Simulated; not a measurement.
# LaLuN2 (built on the sites of a database entry of LaN): following an unstable mode, part 2 of 2

Wanted: the energy along a soft mode of LaLuN2 (built on the sites of a database entry of LaN) and the structure at the end.

DFT PBEsol, scalar-relativistic, plane waves, PAW.

So far, highest frequency on the path or at a solved wavevector (cm⁻¹): step 2 (response at finite wavevector) 628. Also lowest frequency on the path (cm⁻¹): step 2 -81.8.

The structure was built from a prototype and need not be the compound's stable phase.

## (4) The mode frozen in, largest atomic shift 0.6 Å

The atoms are moved along the unstable eigenvector, the largest shift by 0.6 Å, with the cell fixed.

input.yaml reads:

```yaml
crystal:
  lattice:
    - [0.0, 0.0, -3.5439062354]
    - [-4.2711669092, -4.2711669092, 0.0]
    - [-4.2711669092, 4.2711669092, 0.0]
  atoms:
    - { symbol: Lu, position: [0.7815980506, 0.25, 0.2927885494] }
    - { symbol: Lu, position: [0.7815980506, 0.75, 0.7072114506] }
    - { symbol: La, position: [0.284673409, 0.75, 0.1970261298] }
    - { symbol: La, position: [0.284673409, 0.25, 0.8029738702] }
    - { symbol: "N", position: [1.1361689753, 0.0, 0.5] }
    - { symbol: "N", position: [0.7975595651, 0.5, 0.0] }
    - { symbol: "N", position: [0.7975595651, 0.0, 0.0] }
    - { symbol: "N", position: [1.1361689753, 0.5, 0.5] }
kpoints:
  mp_grid: { grid: [8, 6, 6] }
hamiltonian:
  xc: pbesol
scf:
  occupations: { method: gaussian, width: 0.02 }
output:
  forces: true
  stress: true
  eigenvalues: true
```

Command:

```sh
> dft run input.yaml --threads 8 --pin off --max-ram 14336MiB --backend cpu --events-out ev --progress --plain --runs-dir out
```

Numbers of over 12 decimals in the logs are rounded to 6 here.

What it wrote:

```text
[...]
Crystal: 8 atoms, lattice volume = 129.302 Å³
Basis set: ecut = 420 eV, 2551 PW (Γ), exchange–correlation on 48×90×90 points (8 copies of the dense FFT grid, shifted against one another)
Bands: 56, of which v1, the nominal top of the filled ones, is band 46 counted from 1 (45 counted from 0)
Symmetry: 4 space group operations
[...]
k-points: 80 of 288 (time reversal used)
[...]
k-point 0: bands = [... 42 lower, 12.6444, 12.9860, 13.0029, 13.9515, 14.5500, 15.1984, 15.6872, 15.8356, ... 6 higher]
  k-point 1: bands = [... 42 lower, 12.6661, 12.8036, 13.0973, 13.9395, 14.8024, 15.2079, 15.4192, 16.0629, ... 6 higher]
  k-point 2: bands = [... 42 lower, 12.6134, 12.6327, 13.1187, 13.8975, 14.7427, 14.9134, 15.7919, 16.2675, ... 6 higher]
  k-point 79: bands = [... 42 lower, 12.2093, 12.2093, 12.8041, 12.8041, 15.4022, 15.4022, 16.7001, 16.7001, ... 6 higher]
[key lines of the parts left out:]
SCF converged after 9 iterations
Free energy (F): -43070.170354 eV
Fermi energy:    13.959724 eV
P = ⅓ Tr σ = -3.3115 GPa (-33.115 kbar)
```

It took 10 s on 8 threads of Intel Xeon Platinum 8259CL at 2.50GHz (Skylake/Cascade Lake), shared host; peak memory 0.92 GiB; 77 s of CPU time.

This step gave:

| Quantity | Value |
| --- | --- |
| pressure | -3.311 GPa |
| gap on the k-mesh | 0.01068 eV |
| energy from the undistorted cell | -58.80 meV/atom |

The energy, extrapolated to zero smearing, is -58.80 meV/atom against the undistorted cell.

The run ends at a pressure of -3.31 GPa, with forces up to 0.80 eV/Å.

## (5) Energy along the mode, all amplitudes (two of the runs are shown above)

An imaginary frequency means negative curvature, so the energy should fall and then rise again as anharmonic terms take over.

This step gave:

```yaml
depth_at_the_lowest_point_sampled: 58.80 meV/atom
largest_atomic_shift_at_that_point: 0.6 Å
```

The energy from the parent by largest atomic shift:

```
largest atomic shift (Å)  energy from the parent (meV/atom)
                   0.000                                  0
                   0.040                             -0.492
                   0.080                              -1.95
                   0.140                              -5.80
                   0.220                              -13.5
                   0.320                              -26.1
                   0.450                              -43.9
                   0.600                              -58.8
```

Displacement at unit largest shift by atom:

```
atom  x (Å)  y (Å)  z (Å)  size
 Lu1  -0.30   0.30   0.00  0.43
 Lu2   0.30  -0.30   0.00  0.43
 La3   0.38  -0.38   0.00  0.53
 La4  -0.38   0.38   0.00  0.53
  N5   0.00   0.00  -1.00  1.00
  N6   0.00   0.00   1.00  1.00
  N7   0.00   0.00   1.00  1.00
  N8   0.00   0.00  -1.00  1.00
```

The lowest of the steps tried is the last one, at 0.6 Å, 58.8 meV/atom below the parent; the bottom of the well need not coincide with a step.

## (6) Relaxation from the frozen mode

Starting from the lowest point found, all atoms and the cell are let go, so that strain and other modes of the same symmetry can join in.

input.yaml: that of step 4 with these lines changed.

```diff
@@ -19,3 +19,3 @@
 scf:
-  occupations: { method: gaussian, width: 0.02 }
+  occupations: { method: fixed }
 output:
@@ -24 +24,6 @@
   eigenvalues: true
+relax:
+  adjacent_minimum: "off"
+  f_tol: 0.002
+  max_steps: 120
+  cell: { stress_tol: 0.03 }
```

What it wrote:

```text
[...]
Crystal: 8 atoms, lattice volume = 129.302 Å³
Basis set: ecut = 420 eV, 2551 PW (Γ), exchange–correlation on 48×90×90 points (8 copies of the dense FFT grid, shifted against one another)
Bands: 56, of which v1, the nominal top of the filled ones, is band 46 counted from 1 (45 counted from 0)
Symmetry: 4 space group operations
[...]
k-points: 80 of 288 (time reversal used)
[...]
SCF iter   1: F=—  HF=-43070.210932 eV  |F-HF|=—  |Δ(HF+E_count)|=         —  Δρ=1.13e-2  dr2=1.73e-1  ethr=1.77e-3  ⟨swp⟩=6.0  Hψ=17707  notcnv=0  defer=598
[...]
SCF iter   8: F=-43070.170296 eV  HF=-43070.170296 eV  |F-HF|=4.69e-8  |Δ(HF+E_count)|=   1.09e-7  Δρ=8.11e-6  dr2=9.25e-8  ethr=1.09e-10  ⟨swp⟩=19.8  Hψ=41015  notcnv=0
SCF 1 converged in 8 iterations: F = -43070.170296 eV  dr2 = 9.25e-8
[...]
relax step   1: F+E_penalty+E_count = -43070.17029582 eV  Δ(F+E_penalty+E_count) = +0.000e0 eV  max|allowed force component| = 5.548e-1 eV/Å  Δτ_max = 0.0000 Å  P = -3.307 GPa  Ω = 129.302 Å³  (8 SCF iters, dr2 threshold 1.00e-7 eV, accepted)
Crystal: 8 atoms, lattice volume = 121.942 Å³
Basis set: ecut = 420 eV, 2389 PW (Γ), exchange–correlation on 48×90×90 points (8 copies of the dense FFT grid, shifted against one another)
[...]
iter 1 solved again at ethr=1.44e-4 eV; its pass at ethr=3.10e-3 eV (dr2=1.32e-1 eV) is discarded
[...]
SCF iter   9: F=-43070.261182 eV  HF=-43070.261182 eV  |F-HF|=6.39e-8  |Δ(HF+E_count)|=   1.46e-7  Δρ=8.81e-6  dr2=9.56e-8  ethr=8.70e-10  ⟨swp⟩=26.8  Hψ=50867  notcnv=0
SCF 2 converged in 9 iterations: F = -43070.261182 eV  dr2 = 9.56e-8
relax step   2: F+E_penalty+E_count = -43070.26118194 eV  Δ(F+E_penalty+E_count) = -9.089e-2 eV  max|allowed force component| = 2.886e-1 eV/Å  Δτ_max = 0.1050 Å  P = +3.549 GPa  Ω = 121.942 Å³  energy of the carried Pulay correction = +1.481e-2 eV  (9 SCF iters, dr2 threshold 8.00e-7 eV, accepted)
Crystal: 8 atoms, lattice volume = 124.203 Å³
Basis set: ecut = 420 eV, 2441 PW (Γ), exchange–correlation on 48×90×90 points (8 copies of the dense FFT grid, shifted against one another)
[...]
SCF iter   7: F=-43070.382354 eV  HF=-43070.382354 eV  |F-HF|=2.44e-7  |Δ(HF+E_count)|=   3.06e-6  Δρ=2.30e-5  dr2=6.79e-7  ethr=8.70e-10  ⟨swp⟩=23.3  Hψ=50741  notcnv=0
SCF 3 converged in 7 iterations: F = -43070.382354 eV  dr2 = 6.79e-7
relax step   3: F+E_penalty+E_count = -43070.38235407 eV  Δ(F+E_penalty+E_count) = -1.212e-1 eV  max|allowed force component| = 2.371e-1 eV/Å  Δτ_max = 0.0178 Å  P = +1.227 GPa  Ω = 124.203 Å³  energy of the carried Pulay correction = +1.017e-2 eV  (7 SCF iters, dr2 threshold 8.00e-7 eV, accepted)
[... from here on, the SCF cycles and remarks between the steps are left out ...]
relax step   4: F+E_penalty+E_count = -43070.49579713 eV  Δ(F+E_penalty+E_count) = -1.134e-1 eV  max|allowed force component| = 9.660e-2 eV/Å  Δτ_max = 0.1222 Å  P = +0.523 GPa  Ω = 122.956 Å³  energy of the carried Pulay correction = +1.272e-2 eV  (9 SCF iters, dr2 threshold 8.00e-7 eV, accepted)
relax step   5: F+E_penalty+E_count = -43070.52268280 eV  Δ(F+E_penalty+E_count) = -2.689e-2 eV  max|allowed force component| = 6.166e-2 eV/Å  Δτ_max = 0.1686 Å  P = +0.571 GPa  Ω = 122.113 Å³  energy of the carried Pulay correction = +1.445e-2 eV  (8 SCF iters, dr2 threshold 8.00e-7 eV, accepted)
relax step   6: F+E_penalty+E_count = -43070.52548295 eV  Δ(F+E_penalty+E_count) = -2.800e-3 eV  max|allowed force component| = 3.106e-2 eV/Å  Δτ_max = 0.0447 Å  P = -0.084 GPa  Ω = 122.619 Å³  energy of the carried Pulay correction = +1.341e-2 eV  (7 SCF iters, dr2 threshold 8.00e-7 eV, accepted)
relax step   7: F+E_penalty+E_count = -43070.52621168 eV  Δ(F+E_penalty+E_count) = -7.287e-4 eV  max|allowed force component| = 1.779e-3 eV/Å  Δτ_max = 0.0144 Å  P = -0.030 GPa  Ω = 122.558 Å³  energy of the carried Pulay correction = +1.354e-2 eV  (7 SCF iters, dr2 threshold 1.34e-7 eV, accepted)
relax step   8: F+E_penalty+E_count = -43070.52627750 eV  Δ(F+E_penalty+E_count) = -6.582e-5 eV  max|allowed force component| = 4.066e-4 eV/Å  Δτ_max = 0.0040 Å  P = -0.000 GPa  Ω = 122.533 Å³  energy of the carried Pulay correction = +1.359e-2 eV  (7 SCF iters, dr2 threshold 2.88e-9 eV, accepted)
relax step   9: F+E_penalty+E_count = -43070.52626518 eV  Δ(F+E_penalty+E_count) = +1.232e-5 eV  max|allowed force component| = 1.820e-3 eV/Å  Δτ_max = 0.0020 Å  P = -0.007 GPa  Ω = 122.539 Å³  energy of the carried Pulay correction = +1.358e-2 eV  (9 SCF iters, accepted)
relax step  10: F+E_penalty+E_count = -43070.51695190 eV  Δ(F+E_penalty+E_count) = +9.313e-3 eV  max|allowed force component| = 1.737e-3 eV/Å  Δτ_max = 0.0000 Å  P = -0.152 GPa  Ω = 122.539 Å³  stress off target by 2.03e-1 GPa  SCF on the basis re-selected at this cell (its energy is not comparable with the rows above)  (9 SCF iters)
relax step  11: F+E_penalty+E_count = -43070.51730689 eV  Δ(F+E_penalty+E_count) = -3.550e-4 eV  max|allowed force component| = 3.860e-3 eV/Å  Δτ_max = 0.0006 Å  P = +0.019 GPa  Ω = 122.391 Å³  energy of the carried Pulay correction = +2.860e-4 eV  (5 SCF iters, dr2 threshold 1.03e-7 eV, accepted)
relax step  12: F+E_penalty+E_count = -43070.51728030 eV  Δ(F+E_penalty+E_count) = +2.659e-5 eV  max|allowed force component| = 8.841e-5 eV/Å  Δτ_max = 0.0004 Å  P = +0.000 GPa  Ω = 122.407 Å³  energy of the carried Pulay correction = +2.551e-4 eV  (6 SCF iters, dr2 threshold 9.31e-10 eV, accepted)
[...]
SCF iter   1: F=—  HF=-43070.517018 eV  |F-HF|=—  |Δ(HF+E_count)|=         —  Δρ=7.17e-6  dr2=2.46e-8  ethr=4.01e-7  ⟨swp⟩=4.3  Hψ=33345  notcnv=0  defer=640
eigensolver tolerance schedule: the retry pair's looser diagonalisation over-reported the residual by 14976.01 of it (diagonalisation noise at an unbounded share of the residual, at the tolerance the schedule requests for it); recorded, not acted on — ethr = c·dr2/N_el stays at c = 1.0e-1
[...]
SCF iter   2: F=—  HF=-43070.517030 eV  |F-HF|=—  |Δ(HF+E_count)|=   1.18e-5  Δρ=3.71e-6  dr2=8.87e-9  ethr=2.68e-11  ⟨swp⟩=4.8  Hψ=16208  notcnv=0  defer=631
[...]
SCF iter   6: F=-43070.517030 eV  HF=-43070.517030 eV  |F-HF|=2.18e-11  |Δ(HF+E_count)|=  1.46e-11  Δρ=7.86e-8  dr2=7.30e-12  ethr=1.00e-12  ⟨swp⟩=7.8  Hψ=27956  notcnv=0
SCF 13 converged in 6 iterations: F = -43070.517030 eV  dr2 = 7.30e-12
relax step  13: F+E_penalty+E_count = -43070.51702981 eV  Δ(F+E_penalty+E_count) = +2.505e-4 eV  max|allowed force component| = 7.952e-5 eV/Å  Δτ_max = 0.0000 Å  P = -0.001 GPa  Ω = 122.407 Å³  stress off target by 2.93e-3 GPa  SCF on the basis re-selected at this cell (its energy is not comparable with the rows above)  (6 SCF iters)
[...]
SCF converged after 6 iterations
Free energy (F): -43070.517030 eV
[...]
Internal energy: -43070.517030 eV  (E = F + TS)
E sigma→0 (E₀):  -43070.517030 eV
Fermi energy:    14.972436 eV
[...]
--- Forces (eV/Å), atoms counted from 1 ---
  atom   1  Lu     0.00000892    -0.00000892    -0.00007949
  atom   2  Lu    -0.00000892     0.00000892    -0.00007949
  atom   3  La     0.00000722    -0.00000722     0.00001365
  atom   4  La    -0.00000722     0.00000722     0.00001365
  atom   5  N     -0.00000000     0.00000000     0.00002497
  atom   6  N      0.00000000    -0.00000000     0.00004095
  atom   7  N     -0.00000000    -0.00000000     0.00004095
  atom   8  N      0.00000000    -0.00000000     0.00002497
  max |Σ_I F_I| component: 1.74e-7 eV/Å
--- Stress (GPa, compression-positive) ---
       -0.000722       0.000190       0.000000
        0.000190      -0.000722      -0.000000
        0.000000      -0.000000      -0.002933
  P = ⅓ Tr σ = -0.0015 GPa (-0.015 kbar)
--- Band table (eV; the first three rows and the last of 80) ---
  k-point 0: bands = [... 42 lower, 13.4619, 14.2154, 14.3330, 14.8750, 15.0274, 16.2959, 16.7296, 17.2808, ... 6 higher]
  k-point 1: bands = [... 42 lower, 13.3712, 14.1464, 14.3334, 14.8728, 14.9747, 16.5717, 16.6423, 16.9926, ... 6 higher]
  k-point 2: bands = [... 42 lower, 13.2034, 13.9654, 14.3342, 14.6187, 15.0941, 15.9336, 17.1221, 17.6454, ... 6 higher]
  k-point 79: bands = [... 42 lower, 13.0288, 13.0288, 13.3018, 13.3018, 16.3585, 16.3585, 17.1291, 17.1291, ... 6 higher]
--- Relaxed structure (11 steps of the walk, 11 accepted, 2 SCFs on fresh bases) ---
  F+E_penalty+E_count = -43070.51702981 eV   max|allowed force component| = 7.952e-5 eV/Å   (the final SCF, on the basis selected at the relaxed cell)
  cell:  # Å, volume = 122.4070 Å³
    - [0, 0, -3.410254]
    - [-4.248212, -4.248212, 0]
    - [-4.224578, 4.224578, 0]
  atoms:
    - { symbol: Lu, position: [0.749994, 0.250000, 0.335888] }
    - { symbol: Lu, position: [0.749994, 0.75, 0.664112] }
    - { symbol: La, position: [0.249997, 0.75, 0.166362] }
    - { symbol: La, position: [0.249997, 0.250000, 0.833638] }
    - { symbol: N, position: [1.250014, 0, 0.5] }
    - { symbol: N, position: [0.749996, 0.5, 0] }
    - { symbol: N, position: [0.749996, 0, 0] }
    - { symbol: N, position: [1.250014, 0.500000, 0.5] }
```

Elapsed: 2.4 min, on 8 threads; peak memory 1 GiB.

Step by step:

```
step  energy less that of the first step (eV)  largest force component (eV/Å)  pressure (GPa)  volume (Å³)
   1                                   0.0000                          0.5548           -3.31       129.30
   2                                  -0.0909                          0.2886            3.55       121.94
   3                                  -0.2121                          0.2371            1.23       124.20
   4                                  -0.3255                          0.0966            0.52       122.96
   5                                  -0.3524                          0.0617            0.57       122.11
   6                                  -0.3552                          0.0311           -0.08       122.62
   7                                  -0.3559                          0.0018           -0.03       122.56
   8                                  -0.3560                          0.0004            0.00       122.53
   9                                  -0.3560                          0.0018           -0.01       122.54
 10*                                  -0.3467                          0.0017           -0.15       122.54
  11                                  -0.3470                          0.0039            0.02       122.39
  12                                  -0.3470                          0.0001            0.00       122.41
 13*                                  -0.3467                          0.0001            0.00       122.41
```

Relaxation steps marked * repeat the geometry before them on a plane-wave basis chosen anew for their cell, so energy and pressure can jump there.

The run keeps the 4 symmetry operations that it works with, so distortions that break them were not tested.

```
     cell as run  before  after  change
           a (Å)   3.544  3.410  -3.8 %
           b (Å)   6.040  6.008  -0.5 %
           c (Å)   6.040  5.974  -1.1 %
volume (Å³/atom)   16.16  15.30  -5.3 %
```

The atoms that moved most (Å, as changes of fractional coordinates times the final cell):

```
atom      dx      dy      dz  length
  N8   0.000   0.000  -0.388   0.388
  N5   0.000   0.000  -0.388   0.388
 Lu2   0.182  -0.182   0.108   0.279
 Lu1  -0.182   0.182   0.108   0.279
 La4  -0.130   0.130   0.118   0.218
 La3   0.130  -0.130   0.118   0.218
  N6   0.000   0.000   0.162   0.162
  N7   0.000   0.000   0.162   0.162
```

The relaxed structure:

```xyz
8
Lattice="0.0000 0.0000 -3.4103 -4.2482 -4.2482 0.0000 -4.2246 4.2246 0.0000" Properties=species:S:1:pos:R:3 pbc="T T T"
Lu   -2.4810    0.3569   -2.5577
Lu   -5.9918   -0.3806   -2.5577
La   -3.8890   -2.4834   -0.8526
La   -4.5838    2.4597   -0.8526
N    -2.1123    2.1123   -4.2629
N    -2.1241   -2.1241   -2.5577
N     0.0000    0.0000   -2.5577
N    -4.2364   -0.0118   -4.2629
```

Numbers from this step:

| Item | Value |
| --- | --- |
| pressure | -0.001459 GPa |
| volume per atom | 15.30 Å³ |
| gap on the k-mesh | 0 eV |

The distorted start has space group Pma2; the relaxation ends in Pmma.

## (7) The new phase in its own primitive cell

The relaxed structure is symmetrised, reduced to its primitive cell and relaxed tightly, as its phonons need.

input.yaml reads:

```yaml
crystal:
  lattice:
    - [6.0078789799, 0.0, 0.0]
    - [0.0, 3.4102539439, 0.0]
    - [0.0, 0.0, 5.9744551622]
  atoms:
    - { symbol: Lu, position: [0.75, 0.0, 0.6641123181] }
    - { symbol: Lu, position: [0.25, 0.0, 0.3358876819] }
    - { symbol: La, position: [0.25, 0.5, 0.8336383377] }
    - { symbol: La, position: [0.75, 0.5, 0.1663616623] }
    - { symbol: "N", position: [0.0, 0.5, 0.5] }
    - { symbol: "N", position: [0.5, 0.0, 0.0] }
    - { symbol: "N", position: [0.0, 0.0, 0.0] }
    - { symbol: "N", position: [0.5, 0.5, 0.5] }
kpoints:
  mp_grid: { grid: [6, 10, 6] }
hamiltonian:
  xc: pbesol
scf:
  occupations: { method: fixed }
output:
  forces: true
  stress: true
  eigenvalues: true
relax:
  adjacent_minimum: "off"
  f_tol: 0.001
  max_steps: 60
  cell: { stress_tol: 0.01 }
```

What it wrote:

```text
[...]
Crystal: 8 atoms, lattice volume = 122.407 Å³
Basis set: ecut = 420 eV, 2373 PW (Γ), exchange–correlation on 90×48×80 points (8 copies of the dense FFT grid, shifted against one another)
Bands: 56, of which v1, the nominal top of the filled ones, is band 46 counted from 1 (45 counted from 0)
Symmetry: 8 space group operations
[...]
k-points: 96 of 360
[...]
- [6.008464, 0.0, 0.0]
    - [0.0, 3.409743, 0.0]
    - [0.0, 0.0, 5.975193]
  atoms:
    - { symbol: Lu, position: [0.750000, 0.0, 0.664050] }
    - { symbol: Lu, position: [0.25, 0.0, 0.335950] }
    - { symbol: La, position: [0.25, 0.5, 0.833655] }
    - { symbol: La, position: [0.750000, 0.5, 0.166345] }
    - { symbol: N, position: [0, 0.5, 0.500000] }
    - { symbol: N, position: [0.5, 0.0, 0.0] }
    - { symbol: N, position: [0, 0.0, 0.0] }
    - { symbol: N, position: [0.5, 0.5, 0.500000] }
[key lines of the parts left out:]
SCF converged after 9 iterations
Free energy (F): -43070.517632 eV
Fermi energy:    14.943843 eV
P = ⅓ Tr σ = 0.0005 GPa (0.005 kbar)
```

The job ended after 38 s (8 threads; peak memory 1.1 GiB; 4.7 min of CPU time).

Little changed from the start: no atom moved by 0.005 Å and no cell edge by 0.1 %.

Numbers from this step:

| Item | Value |
| --- | --- |
| pressure | 4.64e-4 GPa |
| gap on the k-mesh | 0.005779 eV |
| direct gap on mesh | 0.005779 eV |

The largest force component left is 0.083 meV/Å and the pressure is 0.000 GPa, within the tolerances set. The cell now holds 15.30 Å³/atom.

## (8) What came out

| Item | Value |
| --- | --- |
| unstable mode of the parent | q = (-0.5, -0.5, 0), 82i cm⁻¹ |
| depth at the lowest point sampled | 58.8 meV/atom |
| largest atomic shift at that point | 0.6 Å |
| space group reached (within 0.01 Å) | Pmma |
| energy gained over the parent (first relaxation, on the mesh of the frozen mode) | 102 meV/atom |
| volume per atom, phase reached | 15.3 Å³ |
| gap on the k-mesh, phase reached | 0.00578 eV |

**Reading.** Along this mode the structure falls into Pmma, 102 meV/atom below the parent. At the parent's cell the well is 58.80 meV/atom deep on the steps tried, with its lowest point at a shift of 0.6 Å. That is the last step tried, so the steps alone don't bracket the bottom of the well. Relaxing atoms and cell changes the gain by +43.34 meV/atom against the lowest step (energies at zero smearing). The modes of the phase reached were not computed on this path. Of the 3 patterns followed to their end from this parent, this one ends 110 meV/atom above the lowest, Pmm2. Each path keeps the symmetry of its pattern, so a lower phase may lie along a pattern not tried. The q mesh stands for a supercell only 7.1 Å across, so branches between the solved wavevectors are rough. The program warns that the interpolation holds no quadrupole term, so branches close to Γ can be off in this crystal. Spin-orbit coupling is left out, which can matter for the heavy elements here. The starting cell was built on a prototype and not taken from a measurement, so the phase need not exist.

[Logs are printed without paths, hosts, clocks, repeated set-up lines and the standing remarks that a program may print on its own settings, such as how far it seeks lower states.]

[Hosts, paths, dates, database ids (printed as entryN), source tags and the programs' standing remarks are cut or masked in the printed files.]
